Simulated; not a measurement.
# CF/CF/CF (chair multilayer): band gap by G0W0 on PBEsol

Aim: the quasiparticle gap of CF/CF/CF (chair multilayer), starting from PBEsol.

Method: PBEsol, then G0W0 on it, plane waves, PAW.

## Step 1: Starting point

The cell holds 12 atoms: 6 C and 6 F. Its edges and angles: a = 2.610 Å, b = 2.610 Å, c = 57.600 Å, α = 90.0°, β = 90.0°, γ = 120.0°. Regions: layer 1 (CF), 4 atoms (2 C and 2 F); layer 2 (CF), 4 atoms (2 C and 2 F); layer 3 (CF), 4 atoms (2 C and 2 F). Vacuum lies along c.

The start is a generated structure, not a measured one. The Coulomb interaction is cut off across the vacuum.

The logs state that the PAW files were generated under PBE.

## Step 2: Relaxation

The structure is relaxed first.

This step: DFT, PBEsol-D3(BJ), plane waves, PAW; PAW set soft_1.

File input.yaml:

```yaml
crystal:
  lattice:
    - [2.61, 0.0, 0.0]
    - [-1.305, 2.2603263039, 0.0]
    - [0.0, 0.0, 57.6]
  atoms:
    - { symbol: C, position: [0.3333333333, 0.6666666667, 0.4008680555] }
    - { symbol: C, position: [0.6666666667, 0.3333333333, 0.3921875] }
    - { symbol: F, position: [0.3333333333, 0.6666666667, 0.4248263889] }
    - { symbol: F, position: [0.6666666667, 0.3333333333, 0.3682291667] }
    - { symbol: C, position: [0.3333333333, 0.6666666667, 0.5043402778] }
    - { symbol: C, position: [0.6666666667, 0.3333333333, 0.4956597222] }
    - { symbol: F, position: [0.3333333333, 0.6666666667, 0.5282986111] }
    - { symbol: F, position: [0.6666666667, 0.3333333333, 0.4717013889] }
    - { symbol: C, position: [0.3333333333, 0.6666666667, 0.6078125] }
    - { symbol: C, position: [0.6666666667, 0.3333333333, 0.5991319445] }
    - { symbol: F, position: [0.3333333333, 0.6666666667, 0.6317708333] }
    - { symbol: F, position: [0.6666666667, 0.3333333333, 0.5751736111] }
  periodic: [true, true, false]
kpoints:
  mp_grid: { grid: [9, 9, 1] }
hamiltonian:
  xc: pbesol
  dispersion: d3bj
  pseudopotentials: { kind: paw, paw: { folder: soft_1 }, xc_functional: pbe }
scf:
  occupations: { method: fermi_dirac, width: 0.02 }
relax:
  f_tol: 0.01
  max_steps: 100
  cell: {}
```

On the command line:

```
> dft run input.yaml --threads 8 --pin off --max-ram 17510MiB --backend cpu --events-out ev --progress --plain --runs-dir out
```

Numbers of over 12 decimals in the logs are rounded to 6 here.

What it wrote:

```text
Engine: dft, aarch64-unknown-linux-gnu
Pseudopotentials: kind: paw
Pseudopotential: C, paw, valence charge 4, recommended cutoff 420 eV (normal), soft_1/C.paw
Pseudopotential: F, paw, valence charge 7, recommended cutoff 420 eV (normal), soft_1/F.paw
Functional definition: PBEsol
  exchange = pbesol_x
  correlation = pbesol_c
Crystal: 12 atoms, lattice volume = 339.808 Å³
Basis set: ecut = 420 eV, 6799 PW (Γ), exchange–correlation on 36×36×800 points (8 copies of the dense FFT grid, shifted against one another)
Bands: 45, of which v1, the nominal top of the filled ones, is band 33 counted from 1 (32 counted from 0)
Symmetry: 12 space group operations
Space group: P-3m1 (ITA 164), of the structure as read, at distance tolerance 7.0e-5 Å
k-points: 12 of 81
Non-local potential: C, projectors of the file, l = 0: 2, l = 1: 2, l = 2: 1
Non-local potential: F, projectors of the file, l = 0: 2, l = 1: 2, l = 2: 1
PAW form: soft (Blöchl's): semilocal exchange-correlation on the pseudo side does not see the compensation charge
PAW frozen core: C, regenerated for the run's functional, and the local potential with it (the file was generated under x = pbe(κ = 0.804, μ = 0.219515), c = pbe(β = 0.066725))
PAW frozen core: F, regenerated for the run's functional, and the local potential with it (the file was generated under x = pbe(κ = 0.804, μ = 0.219515), c = pbe(β = 0.066725))
PAW one-centre angular grid: C, 110 points (default); XC on 64 Gauss nodes
PAW one-centre angular grid: F, 110 points (default); XC on 64 Gauss nodes
Initial density: superposition of atomic densities (neutral atoms: chi_scale 0, normalization atom)
Initial wavefunctions: pseudopotential atomic-orbital guess
Functional: x = pbesol(κ = 0.804, μ = 0.123457), c = pbesol(β = 0.046)
SCF iter   1: F=—  HF=-6279.436402 eV  |F-HF|=—  |Δ(HF+E_count)|=         —  Δρ=6.71e-2  dr2=6.66e0  ethr=3.10e-3  ⟨swp⟩=10.2  Hψ=3345  notcnv=0  defer=4
preconditioner: auto → Resta (q_TF=auto, 2.076 Å⁻¹)  ε∞=1.8  [insulator: Δε(μ)=3.428 eV  Ē_g=18.596 eV  σ=0.020 eV  W_gap=1.00  n_scr=38 (ndim 8)  ℏωp=16.4 eV  f_vac=0.691  D(μ)=0.00/eV (n_scr^D=0)  ε∞_Penn≈1.8  vacuum switching on, ρ_ref=2.5e-2 e/Å³]
SCF iter   2: F=—  HF=-6277.664064 eV  |F-HF|=—  |Δ(HF+E_count)|=    1.77e0  Δρ=3.17e-2  dr2=1.21e0  ethr=3.10e-3  ⟨swp⟩=2.7  Hψ=1148  notcnv=0  defer=57
SCF iter   3: F=—  HF=-6277.412262 eV  |F-HF|=—  |Δ(HF+E_count)|=   2.52e-1  Δρ=1.24e-2  dr2=3.27e-1  ethr=1.84e-3  ⟨swp⟩=3.8  Hψ=1214  notcnv=0  defer=60
SCF iter   4: F=—  HF=-6277.343401 eV  |F-HF|=—  |Δ(HF+E_count)|=   6.89e-2  Δρ=1.60e-3  dr2=3.53e-3  ethr=4.95e-4  ⟨swp⟩=3.3  Hψ=1182  notcnv=0  defer=60
SCF iter   5: F=—  HF=-6277.343925 eV  |F-HF|=—  |Δ(HF+E_count)|=   5.24e-4  Δρ=3.10e-4  dr2=2.47e-4  ethr=5.35e-6  ⟨swp⟩=3.2  Hψ=1356  notcnv=0  defer=60
SCF iter   6: F=—  HF=-6277.343944 eV  |F-HF|=—  |Δ(HF+E_count)|=   1.86e-5  Δρ=2.06e-4  dr2=1.65e-4  ethr=3.74e-7  ⟨swp⟩=3.0  Hψ=1085  notcnv=0  defer=60
SCF iter   7: F=—  HF=-6277.343913 eV  |F-HF|=—  |Δ(HF+E_count)|=   3.10e-5  Δρ=7.40e-5  dr2=1.85e-5  ethr=2.49e-7  ⟨swp⟩=2.3  Hψ=666  notcnv=0  defer=60
SCF iter   8: F=—  HF=-6277.343908 eV  |F-HF|=—  |Δ(HF+E_count)|=   5.19e-6  Δρ=1.81e-5  dr2=1.10e-6  ethr=2.81e-8  ⟨swp⟩=3.0  Hψ=982  notcnv=0  defer=60
SCF iter   9: F=-6277.343908 eV  HF=-6277.343908 eV  |F-HF|=2.95e-8  |Δ(HF+E_count)|=   5.16e-8  Δρ=6.86e-6  dr2=7.97e-8  ethr=1.52e-10  ⟨swp⟩=5.3  Hψ=2941  notcnv=0
SCF 1 converged in 9 iterations: F = -6277.343908 eV  dr2 = 7.97e-8
  greatest PAW one-centre occupation: 0.933 electrons in one spin orbital (limit 2), on the F atom at site 7 (counted from 0), in its partial waves of l = 0
relax step   1: F+E_penalty+E_count = -6277.34390790 eV  Δ(F+E_penalty+E_count) = +0.000e0 eV  max|allowed force component| = 7.402e-1 eV/Å  Δτ_max = 0.0000 Å  P = -10.221 N/m  Ω = 339.808 Å³  fix = [c, alpha, beta]  reactions: c -0.000 N/m  (9 SCF iters, dr2 threshold 1.00e-7 eV, accepted)
[... from here on, the SCF cycles and remarks between the steps are left out ...]
relax step   2: F+E_penalty+E_count = -6277.42804961 eV  Δ(F+E_penalty+E_count) = -8.414e-2 eV  max|allowed force component| = 2.598e-1 eV/Å  Δτ_max = 0.0352 Å  P = -4.370 N/m  Ω = 335.103 Å³  energy of the carried Pulay correction = +7.069e-3 eV  fix = [c, alpha, beta]  reactions: c -0.000 N/m  (6 SCF iters, dr2 threshold 1.20e-6 eV, accepted)
relax step   3: F+E_penalty+E_count = -6277.44733082 eV  Δ(F+E_penalty+E_count) = -1.928e-2 eV  max|allowed force component| = 1.800e-2 eV/Å  Δτ_max = 0.0379 Å  P = +0.844 N/m  Ω = 331.039 Å³  energy of the carried Pulay correction = +1.326e-2 eV  fix = [c, alpha, beta]  reactions: c +0.000 N/m  (7 SCF iters, dr2 threshold 1.20e-6 eV, accepted)
relax step   4: F+E_penalty+E_count = -6277.44675390 eV  Δ(F+E_penalty+E_count) = +5.769e-4 eV  max|allowed force component| = 1.457e-2 eV/Å  Δτ_max = 0.0136 Å  P = +0.001 N/m  Ω = 331.723 Å³  energy of the carried Pulay correction = +1.221e-2 eV  fix = [c, alpha, beta]  reactions: c +0.000 N/m  (6 SCF iters, dr2 threshold 2.81e-7 eV, accepted)
relax step   5: F+E_penalty+E_count = -6277.44684911 eV  Δ(F+E_penalty+E_count) = -9.521e-5 eV  max|allowed force component| = 1.633e-3 eV/Å  Δτ_max = 0.0070 Å  P = -0.003 N/m  Ω = 331.715 Å³  energy of the carried Pulay correction = +1.222e-2 eV  fix = [c, alpha, beta]  reactions: c -0.000 N/m  (7 SCF iters, dr2 threshold 1.33e-8 eV, accepted)
relax step   6: F+E_penalty+E_count = -6277.44690742 eV  Δ(F+E_penalty+E_count) = -5.831e-5 eV  max|allowed force component| = 1.903e-2 eV/Å  Δτ_max = 0.0270 Å  P = -0.039 N/m  Ω = 331.733 Å³  energy of the carried Pulay correction = +1.219e-2 eV  fix = [c, alpha, beta]  reactions: c -0.000 N/m  (10 SCF iters, accepted)
relax step   7: F+E_penalty+E_count = -6277.44693757 eV  Δ(F+E_penalty+E_count) = -3.016e-5 eV  max|allowed force component| = 8.216e-3 eV/Å  Δτ_max = 0.0014 Å  P = -0.021 N/m  Ω = 331.727 Å³  energy of the carried Pulay correction = +1.220e-2 eV  fix = [c, alpha, beta]  reactions: c -0.000 N/m  (6 SCF iters, dr2 threshold 2.26e-8 eV, accepted)
relax step   8: F+E_penalty+E_count = -6277.43687368 eV  Δ(F+E_penalty+E_count) = +1.006e-2 eV  max|allowed force component| = 8.607e-3 eV/Å  Δτ_max = 0.0000 Å  P = -0.483 N/m  Ω = 331.727 Å³  fix = [c, alpha, beta]  reactions: c -0.000 N/m  stress off target by 4.83e-1 N/m on what of the cell is left free  SCF on the basis re-selected at this cell (its energy is not comparable with the rows above)  (7 SCF iters)
relax step   9: F+E_penalty+E_count = -6277.43751973 eV  Δ(F+E_penalty+E_count) = -6.460e-4 eV  max|allowed force component| = 6.104e-4 eV/Å  Δτ_max = 0.0007 Å  P = -0.011 N/m  Ω = 331.361 Å³  energy of the carried Pulay correction = +5.445e-4 eV  fix = [c, alpha, beta]  reactions: c -0.000 N/m  (5 SCF iters, dr2 threshold 9.19e-8 eV, accepted)
relax step  10: F+E_penalty+E_count = -6277.43701447 eV  Δ(F+E_penalty+E_count) = +5.053e-4 eV  max|allowed force component| = 5.505e-4 eV/Å  Δτ_max = 0.0000 Å  P = -0.023 N/m  Ω = 331.361 Å³  fix = [c, alpha, beta]  reactions: c -0.000 N/m  stress off target by 2.32e-2 N/m on what of the cell is left free  SCF on the basis re-selected at this cell (its energy is not comparable with the rows above)  (6 SCF iters)
basis re-selected at this cell: Δ(F+E_penalty+E_count) = +5.053e-4 eV, ΔP = -0.012 N/m vs the last step (what re-selecting the basis moved, of the pressure what is left beyond the Pulay correction that the steps carried, after the strain that the cell walked since its last selection, with what the two solves' SCF thresholds leave and, on support functions, any second-order correction that the steps lacked; it is no m [...]
SCF converged after 6 iterations
Free energy (F): -6277.437014 eV
Harris-Foulkes:  -6277.437014 eV  (|F-HF|=5.82e-11)
Internal energy: -6277.437014 eV  (E = F + TS)
E sigma→0 (E₀):  -6277.437014 eV
Fermi energy:    -6.101151 eV
--- Per-component energies (eV) ---
  E_band       = -1149.129848
  E_kinetic    = 1708.056843
  E_local      = -597896.127534  (includes V_loc(G=0)·N_el)
  E_nonlocal   = 662.779531
  E_hartree    = 297892.564791
  E_xc         = -731.828048
  E_vxc        = -929.498644  (∫ρ·V_xc dr)
  E_paw        = -1762.445823  (= ΣΔE_a)
  E_vpaw       = -479.474109  (= ΣTr[D̂ρ^β])
  E_aug_tail   = 0.004152  (compensation charges beyond the density's cutoff)
  E_ewald      = 293849.788101
  E_disp       = -0.610286  (pairwise vdW)
  E_core_change = 0.381259  (= ΣΔE_core)
  E_smearing   = -0.000000  (= −TS)
  E_closure    = -0.000000  (closes the sum)
  Σ components = -6277.437014   (vs F -6277.437014, Δ=0.00e0)
--- Forces (eV/Å), atoms counted from 1 ---
  atom   1  C     -0.00000000    -0.00000000    -0.00029341
  atom   2  C      0.00000000     0.00000000     0.00055052
  atom   3  F      0.00000000     0.00000000     0.00036681
  atom   4  F     -0.00000000    -0.00000000    -0.00032350
  atom   5  C     -0.00000000    -0.00000000    -0.00034854
  atom   6  C      0.00000000     0.00000000     0.00034854
  atom   7  F      0.00000000     0.00000000     0.00037038
  atom   8  F     -0.00000000    -0.00000000    -0.00037038
  atom   9  C     -0.00000000    -0.00000000    -0.00055052
  atom  10  C      0.00000000     0.00000000     0.00029341
  atom  11  F      0.00000000     0.00000000     0.00032350
  atom  12  F     -0.00000000    -0.00000000    -0.00036681
  max |Σ_I F_I| component: 6.48e-17 eV/Å
--- 2D stress c σ (N/m, compression-positive) ---
       -0.023180      -0.000000      -0.000000
       -0.000000      -0.023180       0.000000
       -0.000000       0.000000      -0.000000
  P = ½ c Tr σ = -0.0232 N/m
--- Relaxed structure (8 steps of the walk, 8 accepted, 2 SCFs on fresh bases) ---
  F+E_penalty+E_count = -6277.43701447 eV   max|allowed force component| = 5.505e-4 eV/Å   (the final SCF, on the basis selected at the relaxed cell)
  cell:  # Å, volume = 331.3611 Å³
    - [2.577355, 0.0, 0]
    - [-1.288677, 2.232055, 0]
    - [0, 0, 57.6]
  atoms:
    - { symbol: C, position: [0.333333, 0.666667, 0.402530] }
    - { symbol: C, position: [0.666667, 0.333333, 0.393967] }
    - { symbol: F, position: [0.333333, 0.666667, 0.426197] }
    - { symbol: F, position: [0.666667, 0.333333, 0.370295] }
    - { symbol: C, position: [0.333333, 0.666667, 0.504280] }
    - { symbol: C, position: [0.666667, 0.333333, 0.495720] }
    - { symbol: F, position: [0.333333, 0.666667, 0.527947] }
    - { symbol: F, position: [0.666667, 0.333333, 0.472053] }
    - { symbol: C, position: [0.333333, 0.666667, 0.606033] }
    - { symbol: C, position: [0.666667, 0.333333, 0.597470] }
    - { symbol: F, position: [0.333333, 0.666667, 0.629705] }
    - { symbol: F, position: [0.666667, 0.333333, 0.573803] }
```

Run time: 17 s. Hardware: 8 threads of Arm Neoverse V1, shared host; peak memory 1 GiB; 2.1 min of CPU time.

Relaxation path:

```tsv
step	energy less that of the first step (eV)	largest force component (eV/Å)	volume (Å³)
1	0.0000	0.7402	339.81
2	-0.0841	0.2598	335.10
3	-0.1034	0.0180	331.04
4	-0.1028	0.0146	331.72
5	-0.1029	0.0016	331.71
6	-0.1030	0.0190	331.73
7	-0.1030	0.0082	331.73
8*	-0.0930	0.0086	331.73
9	-0.0936	0.0006	331.36
10*	-0.0931	0.0006	331.36
```

Relaxation steps marked * repeat the geometry before them on a plane-wave basis chosen anew for their cell, so energy and pressure can jump there.

Forces are held to the 12 operations that the run works with; a distortion that breaks them can't arise in this run.

```tsv
cell as run	before	after	change
a (Å)	2.610	2.577	-1.3 %
b (Å)	2.610	2.577	-1.3 %
```

The atoms that moved most (Å, along periodic axes as changes of fractional coordinates times the final cell, across vacuum about the mean position):

```tsv
atom	dx	dy	dz	length
F4	0.000	0.000	0.119	0.119
F11	0.000	0.000	-0.119	0.119
C9	0.000	0.000	-0.102	0.102
C2	0.000	0.000	0.102	0.102
C10	0.000	0.000	-0.096	0.096
C1	0.000	0.000	0.096	0.096
F3	0.000	0.000	0.079	0.079
F12	0.000	0.000	-0.079	0.079
```

## Step 3: Bands along the symmetry lines

Levels along a band path and on the mesh show where this functional puts the band edges.

This step: DFT, PBEsol, plane waves, PAW; PAW set soft_1.

The cell differs from the one that the last finished run ended in (c 57.600 → 53.100 Å).

File input.yaml:

```yaml
crystal:
  lattice:
    - [2.5773547289, 0.0, 0.0]
    - [-1.2886773645, 2.2320546698, 0.0]
    - [0.0, 0.0, 53.1]
  atoms:
    - { symbol: C, position: [0.3333333333, 0.6666666667, 0.3942698938] }
    - { symbol: C, position: [0.6666666667, 0.3333333333, 0.3849806353] }
    - { symbol: F, position: [0.3333333333, 0.6666666667, 0.4199420461] }
    - { symbol: F, position: [0.6666666667, 0.3333333333, 0.3593025985] }
    - { symbol: C, position: [0.3333333333, 0.6666666667, 0.5046429822] }
    - { symbol: C, position: [0.6666666667, 0.3333333333, 0.4953570178] }
    - { symbol: F, position: [0.3333333333, 0.6666666667, 0.5303149179] }
    - { symbol: F, position: [0.6666666667, 0.3333333333, 0.4696850821] }
    - { symbol: C, position: [0.3333333333, 0.6666666667, 0.6150193647] }
    - { symbol: C, position: [0.6666666667, 0.3333333333, 0.6057301062] }
    - { symbol: F, position: [0.3333333333, 0.6666666667, 0.6406974015] }
    - { symbol: F, position: [0.6666666667, 0.3333333333, 0.5800579539] }
  periodic: [true, true, false]
kpoints:
  mp_grid: { grid: [9, 9, 1] }
  band_path:
    path:
      - [0, 0, 0]
      - [0.5, 0, 0]
      - [0.3333333333333, 0.3333333333333, 0]
      - [0, 0, 0]
    npoints: 10
hamiltonian:
  xc: pbesol
  pseudopotentials: { kind: paw, paw: { folder: soft_1 }, xc_functional: pbe }
scf:
  occupations: { method: fermi_dirac, width: 0.02 }
  n_extra_bands: 8
output:
  eigenvalues: true
  forces: true
  stress: true
  write_density: true
  write_potential: true
  elf: true
  volumetric_format: npy
```

What it wrote:

```text
[...]
Crystal: 12 atoms, lattice volume = 305.474 Å³
Basis set: ecut = 420 eV, 6099 PW (Γ), exchange–correlation on 36×36×720 points (8 copies of the dense FFT grid, shifted against one another)
Bands: 41, of which v1, the nominal top of the filled ones, is band 33 counted from 1 (32 counted from 0)
Symmetry: 12 space group operations
[...]
k-points: 12 of 81
[...]
SCF iter   1: F=—  HF=-6279.016927 eV  |F-HF|=—  |Δ(HF+E_count)|=         —  Δρ=7.17e-2  dr2=6.80e0  ethr=3.10e-3  ⟨swp⟩=11.7  Hψ=3276  notcnv=0
[...]
SCF iter   9: F=-6276.826784 eV  HF=-6276.826784 eV  |F-HF|=1.80e-9  |Δ(HF+E_count)|=   3.38e-8  Δρ=4.47e-6  dr2=2.96e-8  ethr=1.52e-10  ⟨swp⟩=28.7  Hψ=5912  notcnv=0
SCF 1 converged in 9 iterations: F = -6276.826784 eV  dr2 = 2.96e-8
[...]
NSCF: frozen V_eff on 31 k-points
WARN: The output density's exchange-correlation potential varies sharply where the density is thin. Do not read a vacuum level from v_tot or v_xc, or from such a field of the output density. On a cell that repeats whose density bears no net charge and no dipole along the vacuum's axis use v_es (v_loc + v_h of the components); under efield.dipole_correction with no amplitude use v_es + v_field, which holds any externa [...]
SCF converged after 9 iterations
Free energy (F): -6276.826784 eV
[...]
Internal energy: -6276.826784 eV  (E = F + TS)
E sigma→0 (E₀):  -6276.826784 eV
Fermi energy:    -6.101125 eV
[...]
--- Forces (eV/Å), atoms counted from 1 ---
  atom   1  C     -0.00000000     0.00000000    -0.01012332
  atom   2  C      0.00000000    -0.00000000    -0.01036653
  atom   3  F      0.00000000    -0.00000000    -0.00382112
  atom   4  F     -0.00000000     0.00000000    -0.01193699
  atom   5  C     -0.00000000     0.00000000    -0.00155515
  atom   6  C      0.00000000    -0.00000000     0.00155515
  atom   7  F      0.00000000    -0.00000000    -0.00182272
  atom   8  F     -0.00000000     0.00000000     0.00182272
  atom   9  C      0.00000000     0.00000000     0.01036653
  atom  10  C      0.00000000    -0.00000000     0.01012332
  atom  11  F      0.00000000    -0.00000000     0.01193699
  atom  12  F     -0.00000000     0.00000000     0.00382112
  max |Σ_I F_I| component: 5.20e-18 eV/Å
--- 2D stress c σ (N/m, compression-positive) ---
        1.709103       0.000000       0.000000
        0.000000       1.709103       0.000000
        0.000000       0.000000       0.000000
  P = ½ c Tr σ = 1.7091 N/m
--- Band table (eV; the first three rows and the last of 12) ---
  k-point 0: bands = [... 29 lower, -7.5731, -7.5731, -7.5689, -7.5689, -4.6647, -4.4742, -4.2569, -0.1534, ... 4 higher]
  k-point 1: bands = [... 29 lower, -8.3497, -7.8715, -7.8627, -7.8563, -4.0472, -3.8631, -3.6493, -0.0754 (-0.0756°), ... 4 higher]
  k-point 2: bands = [... 29 lower, -9.7628, -8.4066, -8.3927, -8.3813, -3.1115, -2.9883, -2.8494, 0.1432 (0.1432°), ... 4 higher]
  k-point 11: bands = [... 29 lower, -11.3274, -10.7846, -10.7255, -10.6710, 1.3706, 1.3706, 1.4148, 1.4148, ... 4 higher]
  ° read free of the cell's end (the report's vacuum.weakly_bound_levels)
```

It took 4.4 s on 8 threads; peak memory 0.98 GiB.

This step gave:

* filled bands: 33
* gap: 2.904 eV
* valence top at: Γ
* conduction bottom at: Γ
* least direct gap: 2.904 eV
* cell height: 53.10 Å
* thickness between outer atoms: 14.94 Å
* ionisation potential (top face): 7.569 eV
* electron affinity (top face): 4.664 eV

Over mesh and path the gap is 2.904 eV, direct, at k = Γ. The program's warnings for this run: xc potential rough in thin density.

The electronic bands at the labelled points (eV, zero at the top of the highest nominally filled band):

```tsv
point	band 30	band 31	band 32	band 33	band 34	band 35	band 36	band 37
Γ	0.00	0.00	0.00	0.00	2.90	3.09	3.31	7.42
halfway	-2.54	-0.96	-0.95	-0.93	4.64	4.74	4.86	7.81
M	-3.70	-1.52	-1.50	-1.48	5.32	5.34	5.36	8.76
halfway	-3.81	-2.32	-2.29	-2.27	7.30	7.33	7.36	9.02
K	-3.76	-3.22	-3.16	-3.10	8.94	8.94	8.98	8.98
halfway	-2.57	-1.62	-1.60	-1.57	5.49	5.60	5.73	8.83
Γ	0.00	0.00	0.00	0.00	2.90	3.09	3.31	7.42
```

Valence density in the ca plane at fractional y = 0.333, with atoms of C and F within 0.2 Å of it. It is the smooth field of the valence electrons, not physical close to the nuclei.

Ten steps, logarithmic in the rise over the least value, from '0' (0 e/Å³) to '9' (12 e/Å³), each cell a mean:
```
00000000000000000024654454321210002565445432
00000000000000000037985555311100013798555531
00000000000000000037986555310000014898655531
00000000000000000026875555311110003687555531
00000000000000000014543454322220001454345432
00000000000000000001222244323431000122224432
00000000000000000001111234333431000111123433
00000000000000000002222344323321000222234432
```
Columns run along c (16.0 Å, from fractional 0.22 to 0.52 of the cell), rows up along a (2.6 Å). Atoms in or near the plane, at fractional coordinates: C at (0.38, 0.67), F at (0.36, 0.67), C at (0.50, 0.67), F at (0.47, 0.67).

Electrostatic potential energy in the ca plane at fractional y = 0.333, with atoms of C and F within 0.2 Å of it. With pseudopotentials it is smooth inside the atoms' cores, unlike the true potential.

Values in eV, 5 rows by 16 columns, each cell a mean:
```
  0   0   0   0   0   0  -2 -29 -30 -19  -3   0  -6 -29 -33 -13
  0   0   0   0   0   0  -6 -50 -48 -30  -3   0 -14 -50 -51 -20
  0   0   0   0   0   0  -2 -26 -28 -18  -3   0  -5 -26 -31 -13
  0   0   0   0   0   0   0  -3  -9 -13  -7  -1   0  -3 -10 -12
  0   0   0   0   0   0   0  -2  -8 -13  -6  -1   0  -3 -10 -11
```
Columns run along c (16.0 Å, from fractional 0.22 to 0.52 of the cell; values clipped at the 3rd and 97th percentile), rows up along a (2.6 Å). Atoms in or near the plane, at fractional coordinates: C at (0.38, 0.67), F at (0.36, 0.67), C at (0.50, 0.67), F at (0.47, 0.67).

[end of part 1 of 2]

[Paths, hosts, dates, memory and timing lines, banners, echoed tables and standing remarks are left out of the program output.]

[Logs are printed without paths, hosts, clocks, repeated set-up lines and the standing remarks that a program may print on its own settings, such as how far it seeks lower states.]

[Runs of the session that timed out or met a known fault of the program may be left out.]

[Cells called generated may have been cut or substituted from an entry of the Crystallography Open Database or the Materials Project.]

[Hosts, paths, dates, database ids (printed as entryN), source tags and the programs' standing remarks are cut or masked in the printed files.]
